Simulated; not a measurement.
**How settings change the result for random zinc-blende (Ga, In, Al)As solid solution (64 atoms)**

Aim: see how far forces, energy, pressure and gap of random zinc-blende (Ga, In, Al)As solid solution (64 atoms) move when the settings change, and what each change costs. A setting counts as converged where the r.m.s. difference of forces stays under 1 % of the r.m.s. force.

Program: an electronic-structure code. Level of theory: Kohn-Sham DFT, PBE, PAW (set soft_2), plane waves. Results are calculated unless marked as measured.

### 1. Set-up

The cell holds 64 atoms: 10 In, 32 As, 11 Ga and 11 Al. Cell: a = 11.554 Å, b = 11.554 Å, c = 11.554 Å, α = 90.0°, β = 90.0°, γ = 90.0°. It derives from GaAs and InAs and AlAs. Zinc-blende lattice (a = 5.777 Å, the mean of the end members), 2 x 2 x 2 cells, metal sites filled at random with 11 Ga, 10 In, 11 Al; every coordinate displaced by a Gaussian of 0.07 Å.

Limits known from the start: The host structure and its lattice constant were typed by rule, without a check against the phase diagram. Only the Γ point is sampled in the main run, in a cell whose shortest periodic width is 12 Å.

### 2. Plane-wave single point

The first run fixes the reference, at a cutoff of 420 eV.

File input.yaml:

```yaml
crystal:
  lattice:
    - [11.554, 0.0, 0.0]
    - [0.0, 11.554, 0.0]
    - [0.0, 0.0, 11.554]
  atoms:
    - { symbol: In, position: [0.99668, 0.01003, 0.00503] }
    - { symbol: As, position: [0.13133, 0.13022, 0.12628] }
    - { symbol: In, position: [0.99366, 0.24601, 0.2451] }
    - { symbol: As, position: [0.1306, 0.38014, 0.37351] }
    - { symbol: In, position: [0.24705, 0.99576, 0.24758] }
    - { symbol: As, position: [0.36699, 0.12436, 0.36609] }
    - { symbol: Ga, position: [0.23738, 0.25162, 0.00095] }
    - { symbol: As, position: [0.36393, 0.37774, 0.11576] }
    - { symbol: Ga, position: [0.98679, 0.99536, 0.49784] }
    - { symbol: As, position: [0.12726, 0.13003, 0.62804] }
    - { symbol: Ga, position: [0.99454, 0.2496, 0.75101] }
    - { symbol: As, position: [0.12411, 0.37105, 0.87016] }
    - { symbol: Ga, position: [0.25612, 0.00689, 0.75666] }
    - { symbol: As, position: [0.36487, 0.12958, 0.87116] }
    - { symbol: Al, position: [0.26161, 0.25804, 0.5021] }
    - { symbol: As, position: [0.38345, 0.37537, 0.63698] }
    - { symbol: In, position: [0.00411, 0.50353, 0.98883] }
    - { symbol: As, position: [0.1241, 0.62057, 0.11753] }
    - { symbol: In, position: [0.99557, 0.76105, 0.24674] }
    - { symbol: As, position: [0.11283, 0.86942, 0.36621] }
    - { symbol: Al, position: [0.25517, 0.50878, 0.26268] }
    - { symbol: As, position: [0.37389, 0.6299, 0.371] }
    - { symbol: Al, position: [0.24671, 0.7447, 0.99978] }
    - { symbol: As, position: [0.36484, 0.88475, 0.12772] }
    - { symbol: Al, position: [0.99901, 0.49826, 0.50027] }
    - { symbol: As, position: [0.1308, 0.63361, 0.63794] }
    - { symbol: In, position: [0.99087, 0.75111, 0.75792] }
    - { symbol: As, position: [0.1159, 0.87547, 0.87232] }
    - { symbol: Ga, position: [0.24451, 0.49849, 0.75042] }
    - { symbol: As, position: [0.38323, 0.62553, 0.87637] }
    - { symbol: Al, position: [0.24804, 0.74775, 0.50115] }
    - { symbol: As, position: [0.37091, 0.87346, 0.62635] }
    - { symbol: In, position: [0.51001, 0.98679, 0.01516] }
    - { symbol: As, position: [0.62936, 0.12645, 0.13415] }
    - { symbol: Al, position: [0.49777, 0.25373, 0.2549] }
    - { symbol: As, position: [0.62519, 0.36589, 0.37216] }
    - { symbol: Ga, position: [0.76456, 0.99344, 0.24453] }
    - { symbol: As, position: [0.87031, 0.11419, 0.36759] }
    - { symbol: Ga, position: [0.75959, 0.23719, 0.99429] }
    - { symbol: As, position: [0.87221, 0.39219, 0.11622] }
    - { symbol: Ga, position: [0.49859, 0.00216, 0.4948] }
    - { symbol: As, position: [0.62532, 0.14172, 0.62185] }
    - { symbol: Al, position: [0.51256, 0.25075, 0.73586] }
    - { symbol: As, position: [0.62026, 0.37916, 0.8683] }
    - { symbol: Ga, position: [0.7521, 0.00063, 0.74278] }
    - { symbol: As, position: [0.87146, 0.12504, 0.86057] }
    - { symbol: Al, position: [0.74487, 0.25662, 0.49666] }
    - { symbol: As, position: [0.87516, 0.37773, 0.62919] }
    - { symbol: Al, position: [0.50514, 0.50111, 0.00403] }
    - { symbol: As, position: [0.63161, 0.63591, 0.13041] }
    - { symbol: In, position: [0.50097, 0.7497, 0.24936] }
    - { symbol: As, position: [0.62948, 0.88432, 0.3785] }
    - { symbol: Ga, position: [0.75551, 0.48945, 0.26486] }
    - { symbol: As, position: [0.87716, 0.61663, 0.38194] }
    - { symbol: In, position: [0.74689, 0.75296, 0.99678] }
    - { symbol: As, position: [0.8705, 0.87513, 0.11836] }
    - { symbol: Al, position: [0.49486, 0.49442, 0.4951] }
    - { symbol: As, position: [0.62464, 0.61374, 0.63023] }
    - { symbol: Ga, position: [0.50078, 0.74635, 0.75378] }
    - { symbol: As, position: [0.61555, 0.88259, 0.87185] }
    - { symbol: In, position: [0.74918, 0.49357, 0.75599] }
    - { symbol: As, position: [0.88022, 0.62414, 0.86822] }
    - { symbol: Al, position: [0.75323, 0.75396, 0.5153] }
    - { symbol: As, position: [0.88247, 0.87, 0.62774] }
kpoints:
  mp_grid: { grid: [1, 1, 1] }
hamiltonian:
  xc: pbe
scf:
  occupations: { method: gaussian, width: 0.025 }
output:
  forces: true
  stress: true
  populations: true
  dos:
    method: { smearing: { sigma: 0.15 } }
    de: 0.1
    projected: { site_lists: { Al: [Al], As: [As], Ga: [Ga], In: [In] } }
  eigenvalues: true
  write_density: true
  write_potential: true
  volumetric_format: npy
```

Started as:

```bash
dft run input.yaml --threads 8 --pin off --max-ram 15872MiB --backend cpu --events-out ev --progress --plain --runs-dir out
```

Numbers of over 12 decimals in the logs are rounded to 6 here.

The program printed:

```text
Engine: dft, x86_64-unknown-linux-gnu
Pseudopotentials: kind: paw
Pseudopotential: In, paw, valence charge 13, recommended cutoff 420 eV (normal), In.paw
Pseudopotential: As, paw, valence charge 15, recommended cutoff 420 eV (normal), As.paw
Pseudopotential: Ga, paw, valence charge 13, recommended cutoff 420 eV (normal), Ga.paw
Pseudopotential: Al, paw, valence charge 3, recommended cutoff 420 eV (normal), Al.paw
[... 5 lines on functional and potentials left out ...]
Crystal: 64 atoms, lattice volume = 1542.400 Å³
Basis set: ecut = 420 eV, 30095 PW (Γ), exchange–correlation on 160×160×160 points (8 copies of the dense FFT grid, shifted against one another)
Bands: 472, of which v1, the nominal top of the filled ones, is band 393 counted from 1 (392 counted from 0)
Symmetry: 1 space group operations
Space group: P1 (ITA 1), of the structure as read, at distance tolerance 1.2e-4 Å
k-points: 1
[... 9 lines on functional and potentials left out ...]
Initial density: superposition of atomic densities (neutral atoms: chi_scale 0, normalization atom), corrected by the library's trained network
Initial wavefunctions: pseudopotential atomic-orbital guess
Functional: x = pbe(κ = 0.804, μ = 0.219515), c = pbe(β = 0.066725)
SCF iter   1: F=—  HF=-258908.543338 eV  |F-HF|=—  |Δ(HF+E_count)|=         —  Δρ=1.61e-3  dr2=6.99e-2  ethr=1.77e-3  ⟨swp⟩=6.0  Hψ=1834  notcnv=0  defer=20
preconditioner: auto → Resta (q_TF=auto, 2.438 Å⁻¹)  ε∞=3.4  [insulator: Δε(μ)=0.382 eV  Ē_g=13.042 eV  σ=0.025 eV  W_gap=1.00  n_scr=388 (ndim 8)  ℏωp=20.4 eV  f_vac=0.053  D(μ)=0.00/eV (n_scr^D=0)  ε∞_Penn≈3.4]
SCF iter   2: F=—  HF=-258908.524363 eV  |F-HF|=—  |Δ(HF+E_count)|=   1.90e-2  Δρ=8.67e-4  dr2=1.22e-2  ethr=8.90e-6  ⟨swp⟩=2.0  Hψ=914  notcnv=0  defer=71
SCF iter   3: F=—  HF=-258908.524635 eV  |F-HF|=—  |Δ(HF+E_count)|=   2.72e-4  Δρ=2.89e-4  dr2=2.06e-3  ethr=1.55e-6  ⟨swp⟩=2.0  Hψ=794  notcnv=0  defer=71
SCF iter   4: F=—  HF=-258908.524565 eV  |F-HF|=—  |Δ(HF+E_count)|=   7.00e-5  Δρ=1.12e-4  dr2=2.32e-4  ethr=2.62e-7  ⟨swp⟩=2.0  Hψ=794  notcnv=0  defer=71
SCF iter   5: F=—  HF=-258908.524739 eV  |F-HF|=—  |Δ(HF+E_count)|=   1.75e-4  Δρ=4.45e-5  dr2=3.19e-5  ethr=2.96e-8  ⟨swp⟩=2.0  Hψ=698  notcnv=0  defer=71
SCF iter   6: F=—  HF=-258908.524637 eV  |F-HF|=—  |Δ(HF+E_count)|=   1.02e-4  Δρ=1.94e-5  dr2=7.87e-6  ethr=4.06e-9  ⟨swp⟩=2.0  Hψ=784  notcnv=0  defer=71
SCF iter   7: F=—  HF=-258908.524644 eV  |F-HF|=—  |Δ(HF+E_count)|=   6.56e-6  Δρ=6.73e-6  dr2=8.27e-7  ethr=1.00e-9  ⟨swp⟩=2.0  Hψ=634  notcnv=0  defer=71
SCF iter   8: F=-258908.524646 eV  HF=-258908.524646 eV  |F-HF|=1.02e-8  |Δ(HF+E_count)|=   1.60e-6  Δρ=1.80e-6  dr2=8.10e-8  ethr=1.27e-11  ⟨swp⟩=14.0  Hψ=4038  notcnv=0
SCF 1 converged in 8 iterations: F = -258908.524646 eV  dr2 = 8.10e-8
  greatest PAW one-centre occupation: 0.999 electrons in one spin orbital (limit 2), on the As atom at site 19 (counted from 0), in its partial waves of l = 2
SCF converged after 8 iterations
Free energy (F): -258908.524646 eV
Harris-Foulkes:  -258908.524646 eV  (|F-HF|=1.02e-8)
Internal energy: -258908.524646 eV  (E = F + TS)
E sigma→0 (E₀):  -258908.524646 eV
Fermi energy:    7.976140 eV
--- Per-component energies (eV) ---
  E_band       = -9501.203714
  E_kinetic    = 7308.874051
  E_local      = -106354.030042  (includes V_loc(G=0)·N_el)
  E_nonlocal   = -12987.975985
  E_hartree    = 53626.091236
  E_xc         = -5892.960918
  E_vxc        = -4498.632861  (∫ρ·V_xc dr)
  E_paw        = -127323.843146  (= ΣΔE_a)
  E_vpaw       = -221.590110  (= ΣTr[D̂ρ^β])
  E_aug_tail   = -0.000819  (compensation charges beyond the density's cutoff)
  E_ewald      = -67284.679023
  E_smearing   = -0.000000  (= −TS)
  E_closure    = -0.000000  (closes the sum)
  Σ components = -258908.524646   (vs F -258908.524646, Δ=0.00e0)
--- Forces (eV/Å), atoms counted from 1 ---
  atom   1  In     0.41356609    -0.13279789    -0.82311284
  atom   2  As    -0.17971298     0.46471031    -0.60697230
  atom   3  In     0.05773388     1.35144657     0.16330553
  atom   4  As     0.06495465     0.02594061     0.90184676
  atom   5  In    -1.48394932     0.62173203     1.29919432
  atom   6  As     1.44988948     1.25816091     1.71933141
  atom   7  Ga     0.99966908    -0.00216804    -0.81729908
  atom   8  As     0.92640035     0.30770902     1.15304301
  atom   9  Ga     1.39731243     0.65159594     0.07666679
  atom  10  As    -0.24746332    -0.36959309    -0.68262289
  atom  11  Ga     0.74970436     0.14476991    -0.82127186
  atom  12  As     0.31770714    -0.72329073    -0.67378143
  atom  13  Ga    -1.15429429    -0.84866384    -0.75257134
  atom  14  As     1.60954732     0.80504219     0.71614281
[...]
atom  63  Al    -0.91833622    -0.89226928    -0.96021394
  atom  64  As    -1.80212999     1.73228107    -1.12443363
  max |Σ_I F_I| component: 3.80e-5 eV/Å
--- Stress (GPa, compression-positive) ---
        5.416938       0.791511      -0.506461
        0.791511       5.168423       0.332430
       -0.506461       0.332433       5.309839
  P = ⅓ Tr σ = 5.2984 GPa (52.984 kbar)
--- Band table (eV) ---
  k-point 0: bands = ["-27.6206", "-27.6170", "-27.6011", "-27.5999", [... 456 levels ...], "12.8916", "12.9284", "12.9479", "12.9746", "13.0199", "13.0271", "13.0655", "13.0821", "13.1019", "13.1159", "13.1211", "13.1593"]
--- Löwdin populations: 64 sites ---
  site symbol       q [e]
     0     In     12.6796
     1     As     15.2072
     2     In     12.6797
[...]
63     As     15.1657
  spilling = 0.001848 (of n_electrons = 786.000000)
```

It took 7.2 s on 8 threads of AMD EPYC 9R45, shared host; peak memory 2.4 GiB.

The run gave:

```yaml
free_energy: -258908.5246 eV
free_energy_per_atom: -4045.4457 eV/atom
scf_cycles: 8
pressure: 5.298 GPa
r_m_s_force_component: 1.095 eV/Å
longest_force: 4.392 eV/Å
fermi_energy: 7.976 eV
spacing_of_highest_filled_and_lowest_empty_level: 0.3472 eV
spilling_of_the_projection: 0.001848
```

The r.m.s. force component of 1.1 eV/Å and the pressure of 5.3 GPa set the scale for the differences below.

### 3. Functional BLYP

BLYP pairs Becke exchange with LYP correlation, a common choice for molecules and liquids; it tends to underbind solids.

This step: Kohn-Sham DFT, BLYP, PAW (set soft_2), plane waves.

input.yaml, the sections that differ from step 2:

```yaml
hamiltonian:
  xc: blyp
output:
  forces: true
  stress: true
  populations: true
  dos:
    method: { smearing: { sigma: 0.08 } }
    de: 0.1
    projected: { site_lists: { Al: [Al], As: [As], Ga: [Ga], In: [In] } }
  eigenvalues: true
# crystal, kpoints, scf: as in step 2
```

The program printed:

```text
[...]
Crystal: 64 atoms, lattice volume = 1542.400 Å³
Basis set: ecut = 420 eV, 30095 PW (Γ), exchange–correlation on 160×160×160 points (8 copies of the dense FFT grid, shifted against one another)
Bands: 472, of which v1, the nominal top of the filled ones, is band 393 counted from 1 (392 counted from 0)
Symmetry: 1 space group operations
[...]
k-points: 1
[...]
SCF iter   1: F=—  HF=-259553.950784 eV  |F-HF|=—  |Δ(HF+E_count)|=         —  Δρ=5.68e-3  dr2=7.63e-1  ethr=1.77e-3  ⟨swp⟩=6.0  Hψ=1830  notcnv=0  defer=15
[...]
SCF iter   8: F=—  HF=-259553.666526 eV  |F-HF|=—  |Δ(HF+E_count)|=   3.43e-6  Δρ=4.58e-6  dr2=7.58e-7  ethr=4.30e-10  ⟨swp⟩=2.0  Hψ=795  notcnv=0  defer=70
SCF iter   9: F=-259553.666526 eV  HF=-259553.666526 eV  |F-HF|=6.24e-8  |Δ(HF+E_count)|=   2.75e-8  Δρ=1.62e-6  dr2=3.99e-8  ethr=1.27e-11  ⟨swp⟩=10.0  Hψ=2832  notcnv=0
SCF 1 converged in 9 iterations: F = -259553.666526 eV  dr2 = 3.99e-8
[...]
SCF converged after 9 iterations
Free energy (F): -259553.666526 eV
[...]
Internal energy: -259553.666526 eV  (E = F + TS)
E sigma→0 (E₀):  -259553.666526 eV
Fermi energy:    8.336174 eV
[...]
Σ components = -259553.666526   (vs F -259553.666526, Δ=0.00e0)
--- Forces (eV/Å), atoms counted from 1 ---
  atom   1  In     0.42698771    -0.12990227    -0.85640930
  atom   2  As    -0.17979598     0.48208119    -0.63217699
  atom   3  In     0.06247334     1.39454145     0.17888914
  atom   4  As     0.11722399     0.08824594     0.98286646
[...]
atom  64  As    -1.91944011     1.70238903    -1.22164216
  max |Σ_I F_I| component: 1.32e-5 eV/Å
--- Stress (GPa, compression-positive) ---
        8.461826       0.794706      -0.524597
        0.794705       8.216581       0.320044
       -0.524595       0.320035       8.346926
  P = ⅓ Tr σ = 8.3418 GPa (83.418 kbar)
--- Band table (eV) ---
[...]
--- Löwdin populations: 64 sites ---
  site symbol       q [e]
     0     In     12.6682
     1     As     15.2166
     2     In     12.6709
[...]
63     As     15.1774
  spilling = 0.001946 (of n_electrons = 786.000000)
```

Run time: 7 s. Hardware: 8 threads; peak memory 2.4 GiB.

Forces differ from the reference by 53 meV/Å r.m.s., 4.8 % of their size; the pressure by +3.0 GPa and the gap by -0.085 eV.

### 4. Cutoff 200 eV

The basis is cut, and this run measures the price in accuracy. It goes from 420 to 200 eV.

This step: Kohn-Sham DFT, PBE, PAW (set soft_2), plane waves.

Edit input.yaml of step 3 so:

```diff
@@ -10,3 +10,3 @@
 hamiltonian:
-  xc: blyp
+  xc: pbe
 scf:
@@ -18,3 +18,3 @@
   dos:
-    method: { smearing: { sigma: 0.08 } }
+    method: { smearing: { sigma: 0.15 } }
     de: 0.1
@@ -22 +22,3 @@
   eigenvalues: true
+basis:
+  ecutwfc: "200 eV"
```

The program printed:

```text
Warning: basis.ecutwfc = 200 eV is below the records' recommended 420 eV, and the density's cutoff is lower with it unless basis.ecutrho_ratio is high enough to keep the records' density cutoff: compare with a run at a higher cutoff
[...]
Crystal: 64 atoms, lattice volume = 1542.400 Å³
Basis set: ecut = 200 eV, 9843 PW (Γ), exchange–correlation on 108×108×108 points (8 copies of the dense FFT grid, shifted against one another)
Bands: 472, of which v1, the nominal top of the filled ones, is band 393 counted from 1 (392 counted from 0)
Symmetry: 1 space group operations
[...]
k-points: 1
[...]
SCF iter   1: F=—  HF=-258639.311382 eV  |F-HF|=—  |Δ(HF+E_count)|=         —  Δρ=4.82e-2  dr2=1.69e1  ethr=1.77e-3  ⟨swp⟩=6.0  Hψ=1644  notcnv=0
[...]
SCF iter  11: F=-258574.139107 eV  HF=-258574.139107 eV  |F-HF|=6.40e-10  |Δ(HF+E_count)|=   9.72e-9  Δρ=6.10e-7  dr2=1.52e-8  ethr=1.27e-11  ⟨swp⟩=3.0  Hψ=997  notcnv=0
SCF 1 converged in 11 iterations: F = -258574.139107 eV  dr2 = 1.52e-8
[...]
SCF converged after 11 iterations
Free energy (F): -258574.139107 eV
[...]
Internal energy: -258574.139091 eV  (E = F + TS)
E sigma→0 (E₀):  -258574.139099 eV
Entropy (-TS):   -0.000016 eV (-0.000 meV/atom)
Fermi energy:    7.753805 eV
[...]
--- Forces (eV/Å), atoms counted from 1 ---
  atom   1  In     0.31338113    -0.01720416    -0.63786821
  atom   2  As    -0.23293455     0.43037337    -0.54961993
  atom   3  In     0.05416257     1.06096018     0.11611916
  atom   4  As     0.07542037     0.09686458     1.00543372
  atom   5  In    -1.79360384     0.86380335     1.59908928
  atom   6  As     1.40112812     1.15402521     1.61961872
  atom   7  Ga     0.99508896     0.11516130    -0.78872932
  atom   8  As     0.83900632     0.20822077     1.08946409
  atom   9  Ga     1.17612675     0.66525262     0.05614741
  atom  10  As    -0.25035064    -0.26881098    -0.57277551
  atom  11  Ga     0.77934597     0.14926573    -0.88190917
  atom  12  As     0.34339746    -0.77828262    -0.65956605
  atom  13  Ga    -1.08422038    -0.86796656    -0.78799002
  atom  14  As     1.74645160     0.82728558     0.87333594
[...]
atom  63  Al    -0.96308977    -0.92526531    -0.99380799
  atom  64  As    -1.78313427     1.94139555    -1.14911836
  max |Σ_I F_I| component: 7.99e-5 eV/Å
--- Stress (GPa, compression-positive) ---
        6.940738       0.854643      -0.523483
        0.854643       6.687289       0.376562
       -0.523484       0.376566       6.874698
  P = ⅓ Tr σ = 6.8342 GPa (68.342 kbar)
--- Band table (eV) ---
[...]
--- Löwdin populations: 64 sites ---
  site symbol       q [e]
     0     In     12.6004
     1     As     15.2425
     2     In     12.6007
[...]
63     As     15.1959
  spilling = 0.002874 (of n_electrons = 786.000000)
```

The job ended after 3.3 s (8 threads; peak memory 1.2 GiB).

The program notes that the cutoff lies under the one recommended for these potentials.

Forces differ from the reference by 117 meV/Å r.m.s., 11 % of their size, far over a tolerance of 1 %; the energy by +5225 meV/atom, the pressure by +1.5 GPa and the gap by -0.21 eV. The setting is coarser than the default on purpose.

### 5. K-mesh 2×2×2

A denser mesh tests the sampling of the Brillouin zone.

Edit input.yaml of step 4 so:

```diff
@@ -8,3 +8,3 @@
 kpoints:
-  mp_grid: { grid: [1, 1, 1] }
+  mp_grid: { grid: [2, 2, 2] }
 hamiltonian:
@@ -22,3 +22 @@
   eigenvalues: true
-basis:
-  ecutwfc: "200 eV"
```

The program printed:

```text
[...]
Crystal: 64 atoms, lattice volume = 1542.400 Å³
Basis set: ecut = 420 eV, 30095 PW (Γ), exchange–correlation on 160×160×160 points (8 copies of the dense FFT grid, shifted against one another)
Bands: 472, of which v1, the nominal top of the filled ones, is band 393 counted from 1 (392 counted from 0)
Symmetry: 1 space group operations
[...]
k-points: 8
[...]
SCF iter   1: F=—  HF=-258913.546067 eV  |F-HF|=—  |Δ(HF+E_count)|=         —  Δρ=1.62e-3  dr2=9.25e-2  ethr=1.77e-3  ⟨swp⟩=6.0  Hψ=14748  notcnv=0  defer=175
[...]
SCF iter   8: F=—  HF=-258913.515497 eV  |F-HF|=—  |Δ(HF+E_count)|=   2.32e-6  Δρ=2.06e-6  dr2=1.04e-7  ethr=1.22e-10  ⟨swp⟩=2.0  Hψ=6203  notcnv=0  defer=580
SCF iter   9: F=-258913.515497 eV  HF=-258913.515497 eV  |F-HF|=1.08e-8  |Δ(HF+E_count)|=   1.22e-7  Δρ=7.13e-7  dr2=1.03e-8  ethr=1.27e-11  ⟨swp⟩=11.1  Hψ=19430  notcnv=0
SCF 1 converged in 9 iterations: F = -258913.515497 eV  dr2 = 1.03e-8
[...]
SCF converged after 9 iterations
Free energy (F): -258913.515497 eV
[...]
Internal energy: -258913.515497 eV  (E = F + TS)
E sigma→0 (E₀):  -258913.515497 eV
Fermi energy:    7.937075 eV
[...]
Σ components = -258913.515497   (vs F -258913.515497, Δ=0.00e0)
--- Forces (eV/Å), atoms counted from 1 ---
  atom   1  In     0.38932109    -0.07750095    -0.79018268
  atom   2  As    -0.18488849     0.39704191    -0.62440377
  atom   3  In     0.02173868     1.34523370     0.17274612
  atom   4  As     0.03568831    -0.02886152     0.87773557
[...]
atom  64  As    -1.76017862     1.69105979    -1.12410881
  max |Σ_I F_I| component: 1.48e-5 eV/Å
--- Stress (GPa, compression-positive) ---
        5.221149       0.813731      -0.513791
        0.813732       4.961311       0.349855
       -0.513791       0.349858       5.136155
  P = ⅓ Tr σ = 5.1062 GPa (51.062 kbar)
--- Band table (eV; the first three rows and the last of 8) ---
[...]
--- Löwdin populations: 64 sites ---
  site symbol       q [e]
     0     In     12.7017
     1     As     15.1827
     2     In     12.7039
[...]
63     As     15.1451
  spilling = 0.001876 (of n_electrons = 786.000000)
```

It took 64 s on 8 threads; peak memory 11 GiB; 6.8 min of CPU time.

The program notes that it cut back its work space to fit the memory limit.

Forces differ from the reference by 28 meV/Å r.m.s., 2.6 % of their size, over a tolerance of 1 %; the energy by -78 meV/atom, the pressure by -0.19 GPa and the gap by +0.028 eV. It took 64 s and 9 cycles; the reference's time can't be set against it, since the two runs asked for unlike analyses. This is the tighter run, so the reference isn't converged in this setting (nor is this run shown to be).

[end of part 1 of 3]

[Logs are printed without paths, hosts, clocks, repeated set-up lines and the standing remarks that a program may print on its own settings, such as how far it seeks lower states.]

[Hosts, paths, dates, database ids (printed as entryN), source tags and the programs' standing remarks are cut or masked in the printed files.]
